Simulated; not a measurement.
**1T-IrS2 bilayer (AB) in a perpendicular field**

What dipole does a perpendicular field induce in the 1T-IrS2 bilayer (AB)? A positive field points along +c.

Method: plane-wave DFT, PBE-D3(BJ), built-in PAW, in the first sound run; inputs show where later runs differ.

### Step 1. The structure

The cell holds 6 atoms: 4 S and 2 Ir. Its edges and angles: a = 3.352 Å, b = 3.352 Å, c = 26.256 Å, α = 90.0°, β = 90.0°, γ = 120.0°. Regions: layer 1: 1T-IrS2, 3 atoms (2 S and 1 Ir); layer 2: 1T-IrS2, 3 atoms (2 S and 1 Ir). Vacuum lies along c.

### Step 2. Relaxation

The starting cell is a guess, so the in-plane lattice and the atoms are relaxed first, with the slab cut off from its images along the normal. The program lengthens the vector along the normal by itself, so c and the volume that it reports differ from the typed ones.

The input, input.yaml:

```yaml
crystal:
  lattice:
    - [3.351707, 0.0, 0.0]
    - [-1.6758535, 2.902663408, 0.0]
    - [0.0, 0.0, 26.2555104725]
  atoms:
    - { symbol: S, position: [0.6666666667, 0.3333333333, 0.3427851844] }
    - { symbol: Ir, position: [0.0, 0.0, 0.3928271602] }
    - { symbol: S, position: [0.3333333333, 0.6666666667, 0.4428691359] }
    - { symbol: S, position: [0.0, 0.0, 0.5571308641] }
    - { symbol: Ir, position: [0.3333333333, 0.6666666667, 0.6071728398] }
    - { symbol: S, position: [0.6666666667, 0.3333333333, 0.6572148156] }
  periodic: [true, true, false]
kpoints:
  mp_grid: { grid: [12, 12, 1] }
hamiltonian:
  xc: pbe
  dispersion: d3bj
scf:
  occupations: { method: fermi_dirac, width: 0.05 }
  convergence: { dr2_threshold: 1.0e-09 }
relax:
  f_tol: 0.004
  max_steps: 90
  cell: {}
output:
  write_potential: true
  write_density: true
  volumetric_format: npy
```

Started as:

```console
> dft run input.yaml --threads 4 --pin off --max-ram 6144MiB --backend cpu --events-out ev --progress --plain --runs-dir out
```

Numbers of over 12 decimals in the logs are rounded to 6 here.

What it wrote:

```text
Warning: crystal.periodic: the lattice vector that does not repeat stood 0.000° off the slab's normal, 26.256 Å along it as the deck builds it. The run solves the slab on a vector along the normal, 40.311 Å long, with every atom where it was (on the deck's vector they left 18.00 Å outside them, and the widest stretch free of ions among them is 3.00 Å). A fractional position that the run reports is one of the run's ce [...]
Warning: relax.cell: scf.convergence.dr2_threshold = 1e-9 eV is looser than the 1.8003763001e-10 eV advised for a relaxation that steers and ends on the stress (1e-10 eV for each atom of the cell: 6, times the square of relax.cell.stress_2d_tol = 0.05 N/m over 18.3 Å (the atoms' height at the walk's start and 5 Å past either face), 2.739e-2 GPa, over a crystal's default 0.05). What an SCF threshold leaves in a stress goes as its square root, and in the free energy as the threshold itself, and one threshold admits the most on a small cell: [figures from the program's tests cut] Set scf.convergence.dr2_threshold to 1.8003763001e-10 eV or tighter. [rest of the remark cut]
crystal.periodic: the lattice vector that does not repeat stood 0.000° off the slab's normal, 26.256 Å along it as the deck builds it. The run solves the slab on a vector along the normal, 40.311 Å long, with every atom where it was (on the deck's vector they left 18.00 Å outside them, and the widest stretch free of ions among them is 3.00 Å). A fractional position that the run reports is one of the run's cell, which [...]
Engine: dft, aarch64-unknown-linux-gnu
Pseudopotentials: kind: paw
Pseudopotential: S, paw, valence charge 6, recommended cutoff 420 eV (normal), S.paw
Pseudopotential: Ir, paw, valence charge 17, recommended cutoff 420 eV (normal), Ir.paw
Functional definition: PBE
  parameter kappa = 0.804
  parameter beta = 0.066725
  exchange = pbe_x(kappa = kappa, mu = beta*pi^2/3)
  correlation = pbe_c(beta = beta)
Crystal: 6 atoms, lattice volume = 392.181 Å³
Basis set: ecut = 420 eV, 7767 PW (Γ), exchange–correlation on 48×48×540 points (8 copies of the dense FFT grid, shifted against one another)
Bands: 35, of which v1, the nominal top of the filled ones, is band 29 counted from 1 (28 counted from 0)
Symmetry: 12 space group operations
Space group: P-3m1 (ITA 164), of the structure as read, at distance tolerance 7.3e-5 Å
k-points: 19 of 144
Non-local potential: S, projectors of the file, l = 0: 2, l = 1: 2, l = 2: 2
Non-local potential: Ir, projectors of the file, l = 0: 3, l = 1: 2, l = 2: 2, l = 3: 1
PAW form: soft (Blöchl's): semilocal exchange-correlation on the pseudo side does not see the compensation charge
PAW one-centre angular grid: S, 110 points (default); XC on 64 Gauss nodes
PAW one-centre angular grid: Ir, 590 points (default); XC on 64 Gauss nodes
Initial density: superposition of atomic densities (neutral atoms: chi_scale 0, normalization atom), corrected by the library's trained network
Initial wavefunctions: pseudopotential atomic-orbital guess
Functional: x = pbe(κ = 0.804, μ = 0.219515), c = pbe(β = 0.066725)
SCF iter   1: F=—  HF=-27481.875407 eV  |F-HF|=—  |Δ(HF+E_count)|=         —  Δρ=3.70e-3  dr2=7.52e-2  ethr=1.77e-3  ⟨swp⟩=15.2  Hψ=5140  notcnv=0  defer=12
preconditioner: auto → LDOS  [metal: Δε(μ)=0.016 eV  Ē_g=8.279 eV  σ=0.050 eV  W_gap=0.08  n_scr=24 (ndim 8)  ℏωp=12.2 eV  f_vac=0.707  D(μ)=9.57/eV (n_scr^D=26)  β→1.0]
SCF iter   2: F=—  HF=-27481.868614 eV  |F-HF|=—  |Δ(HF+E_count)|=   6.79e-3  Δρ=1.72e-3  dr2=1.58e-2  ethr=1.30e-4  ⟨swp⟩=3.9  Hψ=1731  notcnv=0  defer=19
SCF iter   3: F=—  HF=-27481.866934 eV  |F-HF|=—  |Δ(HF+E_count)|=   1.68e-3  Δρ=8.01e-4  dr2=8.92e-3  ethr=2.73e-5  ⟨swp⟩=3.2  Hψ=1391  notcnv=0  defer=19
SCF iter   4: F=—  HF=-27481.866034 eV  |F-HF|=—  |Δ(HF+E_count)|=   9.00e-4  Δρ=3.43e-4  dr2=9.95e-4  ethr=1.54e-5  ⟨swp⟩=2.7  Hψ=1067  notcnv=0  defer=19
SCF iter   5: F=—  HF=-27481.865975 eV  |F-HF|=—  |Δ(HF+E_count)|=   5.86e-5  Δρ=1.05e-4  dr2=1.03e-4  ethr=1.72e-6  ⟨swp⟩=3.4  Hψ=1399  notcnv=0  defer=19
SCF iter   6: F=—  HF=-27481.865997 eV  |F-HF|=—  |Δ(HF+E_count)|=   2.18e-5  Δρ=3.05e-5  dr2=1.19e-5  ethr=1.78e-7  ⟨swp⟩=3.3  Hψ=1353  notcnv=0  defer=19
SCF iter   7: F=—  HF=-27481.865925 eV  |F-HF|=—  |Δ(HF+E_count)|=   7.22e-5  Δρ=1.44e-5  dr2=2.32e-6  ethr=2.05e-8  ⟨swp⟩=3.2  Hψ=1437  notcnv=0  defer=19
SCF iter   8: F=—  HF=-27481.865751 eV  |F-HF|=—  |Δ(HF+E_count)|=   1.74e-4  Δρ=6.66e-6  dr2=7.25e-7  ethr=3.99e-9  ⟨swp⟩=2.3  Hψ=1080  notcnv=0  defer=19
SCF iter   9: F=—  HF=-27481.865751 eV  |F-HF|=—  |Δ(HF+E_count)|=   2.29e-7  Δρ=3.49e-6  dr2=1.15e-7  ethr=1.25e-9  ⟨swp⟩=2.5  Hψ=1063  notcnv=0  defer=19
SCF iter  10: F=—  HF=-27481.865751 eV  |F-HF|=—  |Δ(HF+E_count)|=   8.13e-8  Δρ=9.69e-7  dr2=6.73e-9  ethr=1.97e-10  ⟨swp⟩=2.8  Hψ=1206  notcnv=0  defer=19
SCF iter  11: F=-27481.865751 eV  HF=-27481.865751 eV  |F-HF|=6.57e-9  |Δ(HF+E_count)|=   2.28e-8  Δρ=3.11e-7  dr2=5.12e-10  ethr=1.72e-12  ⟨swp⟩=10.0  Hψ=6549  notcnv=0
SCF 1 converged in 11 iterations: F = -27481.865751 eV  dr2 = 5.12e-10
  greatest PAW one-centre occupation: 1.000 electrons in one spin orbital (limit 2), on the Ir atom at site 4 (counted from 0), in its partial waves of l = 0
relax step   1: F+E_penalty+E_count = -27481.86575130 eV  Δ(F+E_penalty+E_count) = +0.000e0 eV  max|allowed force component| = 3.940e-1 eV/Å  Δτ_max = 0.0000 Å  P = +12.825 N/m  Ω = 392.181 Å³  fix = [c, alpha, beta]  reactions: c +0.000 N/m  (11 SCF iters, accepted)
Crystal: 6 atoms, lattice volume = 426.010 Å³
Basis set: ecut = 420 eV, 8325 PW (Γ), exchange–correlation on 48×48×540 points (8 copies of the dense FFT grid, shifted against one another)
Initial density: handed on by an earlier stage of this run
Initial wavefunctions: those handed on with the density
iter 1 solved again at ethr=2.88e-4 eV; its pass at ethr=3.10e-3 eV (dr2=1.67e-1 eV) is discarded
SCF iter   1: F=—  HF=-27482.206303 eV  |F-HF|=—  |Δ(HF+E_count)|=         —  Δρ=1.33e-2  dr2=1.70e-1  ethr=2.88e-4  ⟨swp⟩=4.1  Hψ=5488  notcnv=0
preconditioner: auto → LDOS  [metal: Δε(μ)=0.009 eV  Ē_g=7.971 eV  σ=0.050 eV  W_gap=0.05  n_scr=24 (ndim 8)  ℏωp=11.7 eV  f_vac=0.722  D(μ)=7.86/eV (n_scr^D=22)  β→1.0]
SCF iter   2: F=—  HF=-27482.224004 eV  |F-HF|=—  |Δ(HF+E_count)|=   1.77e-2  Δρ=1.54e-3  dr2=1.64e-2  ethr=2.88e-4  ⟨swp⟩=3.5  Hψ=1228  notcnv=0
SCF iter   3: F=—  HF=-27482.223610 eV  |F-HF|=—  |Δ(HF+E_count)|=   3.95e-4  Δρ=9.99e-4  dr2=1.00e-2  ethr=2.82e-5  ⟨swp⟩=3.0  Hψ=1604  notcnv=0
[...]
SCF iter   7: F=—  HF=-27482.217694 eV  |F-HF|=—  |Δ(HF+E_count)|=   8.78e-5  Δρ=1.23e-5  dr2=1.24e-6  ethr=4.35e-8  ⟨swp⟩=3.3  Hψ=1465  notcnv=0
SCF iter   8: F=—  HF=-27482.217527 eV  |F-HF|=—  |Δ(HF+E_count)|=   1.67e-4  Δρ=4.37e-6  dr2=2.03e-7  ethr=2.13e-9  ⟨swp⟩=3.3  Hψ=1516  notcnv=0
SCF iter   9: F=—  HF=-27482.217528 eV  |F-HF|=—  |Δ(HF+E_count)|=   1.78e-7  Δρ=2.81e-6  dr2=4.74e-8  ethr=3.51e-10  ⟨swp⟩=3.5  Hψ=1521  notcnv=0
SCF iter  10: F=—  HF=-27482.217528 eV  |F-HF|=—  |Δ(HF+E_count)|=   4.37e-8  Δρ=9.40e-7  dr2=5.92e-9  ethr=8.18e-11  ⟨swp⟩=2.8  Hψ=1210  notcnv=0
SCF iter  11: F=-27482.217528 eV  HF=-27482.217528 eV  |F-HF|=3.36e-9  |Δ(HF+E_count)|=   2.95e-8  Δρ=2.19e-7  dr2=3.50e-10  ethr=1.72e-12  ⟨swp⟩=12.8  Hψ=5993  notcnv=0
SCF 3 converged in 11 iterations: F = -27482.217528 eV  dr2 = 3.50e-10
relax step   3: F+E_penalty+E_count = -27482.21752761 eV  Δ(F+E_penalty+E_count) = +3.905e-3 eV  max|allowed force component| = 1.774e-1 eV/Å  Δτ_max = 0.1944 Å  P = +0.181 N/m  Ω = 428.305 Å³  energy of the carried Pulay correction = -1.616e-3 eV  fix = [c, alpha, beta]  (11 SCF iters, rejected (line search))
[...]
relax step   4: F+E_penalty+E_count = -27482.23835887 eV  Δ(F+E_penalty+E_count) = -1.693e-2 eV  max|allowed force component| = 5.195e-2 eV/Å  Δτ_max = 0.0935 Å  P = -0.135 N/m  Ω = 432.143 Å³  energy of the carried Pulay correction = -1.780e-3 eV  fix = [c, alpha, beta]  reactions: c -0.000 N/m  (11 SCF iters, accepted)
[...]
relax step   5: F+E_penalty+E_count = -27482.24036314 eV  Δ(F+E_penalty+E_count) = -2.004e-3 eV  max|allowed force component| = 1.541e-2 eV/Å  Δτ_max = 0.0312 Å  P = +0.061 N/m  Ω = 430.887 Å³  energy of the carried Pulay correction = -1.726e-3 eV  fix = [c, alpha, beta]  reactions: c +0.000 N/m  (9 SCF iters, accepted)
[...]
relax step   6: F+E_penalty+E_count = -27482.24039365 eV  Δ(F+E_penalty+E_count) = -3.050e-5 eV  max|allowed force component| = 5.497e-3 eV/Å  Δτ_max = 0.0019 Å  P = -0.046 N/m  Ω = 430.838 Å³  energy of the carried Pulay correction = -1.724e-3 eV  fix = [c, alpha, beta]  reactions: c -0.000 N/m  (6 SCF iters, accepted)
[...]
relax step   7: F+E_penalty+E_count = -27482.24040184 eV  Δ(F+E_penalty+E_count) = -8.199e-6 eV  max|allowed force component| = 7.596e-4 eV/Å  Δτ_max = 0.0003 Å  P = -0.002 N/m  Ω = 430.766 Å³  energy of the carried Pulay correction = -1.721e-3 eV  fix = [c, alpha, beta]  reactions: c -0.000 N/m  (6 SCF iters, accepted)
Initial wavefunctions: pseudopotential atomic-orbital guess (no wavefunctions were taken with the density)
iter 1 solved again at ethr=1.39e-7 eV; its pass at ethr=3.10e-3 eV (dr2=8.07e-5 eV) is discarded
SCF iter   1: F=—  HF=-27482.239425 eV  |F-HF|=—  |Δ(HF+E_count)|=         —  Δρ=1.89e-4  dr2=5.26e-6  ethr=1.39e-7  ⟨swp⟩=6.4  Hψ=8070  notcnv=0
preconditioner: auto → LDOS  [metal: Δε(μ)=0.002 eV  Ē_g=8.025 eV  σ=0.050 eV  W_gap=0.01  n_scr=24 (ndim 8)  ℏωp=11.6 eV  f_vac=0.724  D(μ)=7.48/eV (n_scr^D=22)  β→1.0]
SCF iter   2: F=—  HF=-27482.242252 eV  |F-HF|=—  |Δ(HF+E_count)|=   2.83e-3  Δρ=7.00e-6  dr2=9.91e-8  ethr=9.07e-9  ⟨swp⟩=3.2  Hψ=1538  notcnv=0
SCF iter   3: F=—  HF=-27482.242252 eV  |F-HF|=—  |Δ(HF+E_count)|=   9.69e-8  Δρ=2.79e-6  dr2=3.73e-8  ethr=1.71e-10  ⟨swp⟩=3.4  Hψ=1666  notcnv=0
SCF iter   4: F=—  HF=-27482.242252 eV  |F-HF|=—  |Δ(HF+E_count)|=   6.62e-8  Δρ=4.53e-7  dr2=1.09e-9  ethr=6.42e-11  ⟨swp⟩=3.5  Hψ=1554  notcnv=0
SCF iter   5: F=-27482.242252 eV  HF=-27482.242252 eV  |F-HF|=6.10e-9  |Δ(HF+E_count)|=   8.62e-9  Δρ=1.42e-7  dr2=1.08e-10  ethr=1.72e-12  ⟨swp⟩=18.4  Hψ=6120  notcnv=0
SCF 8 converged in 5 iterations: F = -27482.242252 eV  dr2 = 1.08e-10
relax step   8: F+E_penalty+E_count = -27482.24225223 eV  Δ(F+E_penalty+E_count) = -1.850e-3 eV  max|allowed force component| = 8.623e-4 eV/Å  Δτ_max = 0.0000 Å  P = +0.018 N/m  Ω = 430.766 Å³  fix = [c, alpha, beta]  reactions: c +0.000 N/m  stress off target by 1.80e-2 N/m on what of the cell is left free  SCF on the basis re-selected at this cell (its energy is not comparable with the rows above)  (5 SCF iters)
basis re-selected at this cell: Δ(F+E_penalty+E_count) = -1.850e-3 eV, ΔP = +0.020 N/m vs the last step (what re-selecting the basis moved, of the pressure what is left beyond the Pulay correction that the steps carried, after the strain that the cell walked since its last selection, with what the two solves' SCF thresholds leave and, on support functions, any second-order correction that the steps lacked; it is no m [...]
WARN: The output density's exchange-correlation potential varies sharply where the density is thin. Do not read a vacuum level from v_tot or v_xc, or from such a field of the output density. On a cell that repeats whose density bears no net charge and no dipole along the vacuum's axis use v_es (v_loc + v_h of the components); under efield.dipole_correction with no amplitude use v_es + v_field, which holds any externa [...]
SCF converged after 5 iterations
Free energy (F): -27482.242252 eV
Harris-Foulkes:  -27482.242252 eV  (|F-HF|=6.10e-9)
Internal energy: -27482.184238 eV  (E = F + TS)
E sigma→0 (E₀):  -27482.213245 eV
Entropy (-TS):   -0.058014 eV (-9.669 meV/atom)
Fermi energy:    -5.817265 eV
--- Per-component energies (eV) ---
  E_band       = -1503.179540
  E_kinetic    = 1673.690148
  E_local      = -201761.025809  (includes V_loc(G=0)·N_el)
  E_nonlocal   = 260.318157
  E_hartree    = 99878.040658
  E_xc         = -922.968030
  E_vxc        = -948.091733  (∫ρ·V_xc dr)
  E_paw        = -20848.331496  (= ΣΔE_a)
  E_vpaw       = -484.152013  (= ΣTr[D̂ρ^β])
  E_aug_tail   = 0.000134  (compensation charges beyond the density's cutoff)
  E_ewald      = 94240.062260
  E_disp       = -1.970261  (pairwise vdW)
  E_smearing   = -0.058014  (= −TS)
  E_closure    = 0.000000  (closes the sum)
  Σ components = -27482.242252   (vs F -27482.242252, Δ=0.00e0)
--- Forces (eV/Å), atoms counted from 1 ---
  atom   1  S     -0.00000000    -0.00000000     0.00086235
  atom   2  Ir    -0.00000000     0.00000000    -0.00078003
  atom   3  S      0.00000000     0.00000000    -0.00015171
  atom   4  S      0.00000000    -0.00000000     0.00015171
  atom   5  Ir    -0.00000000    -0.00000000     0.00078003
  atom   6  S     -0.00000000     0.00000000    -0.00086235
  max |Σ_I F_I| component: 4.63e-18 eV/Å
--- 2D stress c σ (N/m, compression-positive) ---
        0.017960      -0.000000      -0.000000
       -0.000000       0.017960       0.000000
       -0.000000       0.000000       0.000000
  P = ½ c Tr σ = 0.0180 N/m
--- Band table (eV; the first three rows and the last of 19) ---
  k-point 0: bands = [... 25 lower, -6.5189, -6.3897, -6.3897, -6.1993, -5.8332, -2.2228, -2.2228, -2.0998, ... 2 higher]
  k-point 1: bands = [... 25 lower, -6.3690, -6.3378, -6.2337, -5.8297, -5.4626, -2.7168, -2.5327, -2.3832, ... 2 higher]
  k-point 2: bands = [... 25 lower, -6.1992, -6.1335, -5.9921, -5.6245, -5.2186, -3.4317, -3.1794, -2.6618, ... 2 higher]
  k-point 18: bands = [... 25 lower, -7.6562, -6.0289, -5.9959, -5.9959, -5.9649, -3.6692, -3.1942, -3.1942, ... 2 higher]
  the weakly bound empty levels are not read free of the cell's end (no_gap_told)
--- Relaxed structure (7 steps of the walk, 6 accepted, 1 SCFs on fresh bases) ---
  F+E_penalty+E_count = -27482.24225223 eV   max|allowed force component| = 8.623e-4 eV/Å   (the final SCF, on the basis selected at the relaxed cell)
  cell:  # Å, volume = 430.7658 Å³
    - [3.512719, 0, 0]
    - [-1.756360, 3.042104, 0]
    - [0, 0, 40.311021]
  atoms:
    - { symbol: S, position: [0.666667, 0.333333, 0.230946] }
    - { symbol: Ir, position: [7.182836148830947e-18, 0, 0.261237] }
    - { symbol: S, position: [0.333333, 0.666667, 0.291618] }
    - { symbol: S, position: [-4.228822909751549e-18, 0, 0.359705] }
    - { symbol: Ir, position: [0.333333, 0.666667, 0.390087] }
    - { symbol: S, position: [0.666667, 0.333333, 0.420377] }
```

The job ended after 1.9 min (4 threads of Arm Neoverse N1, shared host; peak memory 0.92 GiB).

The steps of the relaxation:

```tsv
step	energy less that of the first step (eV)	largest force component (eV/Å)	volume (Å³)
1	0.0000	0.3940	392.18
2	-0.3557	0.1967	426.01
3	-0.3518	0.1774	428.31
4	-0.3726	0.0520	432.14
5	-0.3746	0.0154	430.89
6	-0.3746	0.0055	430.84
7	-0.3747	0.0008	430.77
8*	-0.3765	0.0009	430.77
```

Relaxation steps marked * repeat the geometry before them on a plane-wave basis chosen anew for their cell, so energy and pressure can jump there. Relaxation step 3 was tried and not accepted.

The run keeps the 12 symmetry operations that it works with, so distortions that break them were not tested.

```tsv
cell as run	before	after	change
a (Å)	3.352	3.513	+4.8 %
b (Å)	3.352	3.513	+4.8 %
```

The atoms that moved most (Å, along periodic axes as changes of fractional coordinates times the final cell, across vacuum about the mean position):

```tsv
atom	dx	dy	dz	length
S1	0.000	0.000	0.310	0.310
S6	0.000	0.000	-0.310	0.310
Ir5	0.000	0.000	-0.217	0.217
Ir2	0.000	0.000	0.217	0.217
S4	0.000	0.000	-0.128	0.128
S3	0.000	0.000	0.128	0.128
```

The relaxed structure:

```xyz
6
Lattice="3.5127 0.0000 0.0000 -1.7564 3.0421 0.0000 0.0000 0.0000 40.3110" Properties=species:S:1:pos:R:3
S     1.7564    1.0140    9.3097
Ir    0.0000    0.0000   10.5307
S     0.0000    2.0281   11.7554
S     0.0000    0.0000   14.5001
Ir    0.0000    2.0281   15.7248
S     1.7564    1.0140   16.9458
```

Numbers from this step:

- energy at zero smearing: -27482.2132 eV

The lattice constant a goes from 3.352 to 3.513 Å.

(Continued in part 2 of 4.)

[Logs are printed without paths, hosts, clocks, repeated set-up lines and the standing remarks that a program may print on its own settings, such as how far it seeks lower states.]

[Hosts, paths, dates, database ids (printed as entryN), source tags and the programs' standing remarks are cut or masked in the printed files.]

[Maps of the electrostatic potential energy from the program leave out the sawtooth potential of an applied field or a dipole correction, so their vacuum need not be flat; planar profiles and work functions include it.]
